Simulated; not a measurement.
Computed results, one entry a study.

**A hypothetical structure for Zn2CdBi2**

The structure is trigonal, space group P-3m1 (No. 164). Conventional cell: a = 4.415 Å, b = 4.415 Å, c = 7.717 Å, α = 90.00°, β = 90.00°, γ = 120.00°. Nearest to Bi lie 4 Zn at 2.79 to 2.84 Å and 3 Cd at 3.14 Å. Cd has 6 Bi at 3.14 Å nearest. Nearest to Zn lie 4 Bi at 2.79 to 2.84 Å and 3 Zn at 2.98 Å. Farther neighbours are not listed.

```
method               : DFT, r2SCAN, plane-wave PAW, files of the set soft_1, scalar-relativistic, no spin, cell and ions relaxed at zero pressure; PAW set soft_1
program              : unnamed code
settings             : cutoff 500 eV, 7×7×4 k-mesh, Fermi-Dirac occupations, smearing width 0.05 eV, PAW set soft 1
cost                 : 1 run, 39 s in all on 4 threads of Arm Neoverse V2, shared host (the runs of this entry)
notes                : Spin-orbit coupling is left out, which can matter for elements this heavy.
space group, relaxed : P-3m1
conventional cell    : a = 4.415, b = 4.415, c = 7.717 Å; α = 90.0°, β = 90.0°, γ = 120.0°
volume per atom      : 26.06 Å³ (guess 23.95)
```

Zn2CdBi2 relaxes to P-3m1 with a = 4.415, b = 4.415 and c = 7.717 Å. The guessed volume was 8 % too small.

[Logs are printed without paths, hosts, clocks, repeated set-up lines and the standing remarks that a program may print on its own settings, such as how far it seeks lower states.]

[Hosts, paths, dates, database ids (printed as entryN), source tags and the programs' standing remarks are cut or masked in the printed files.]
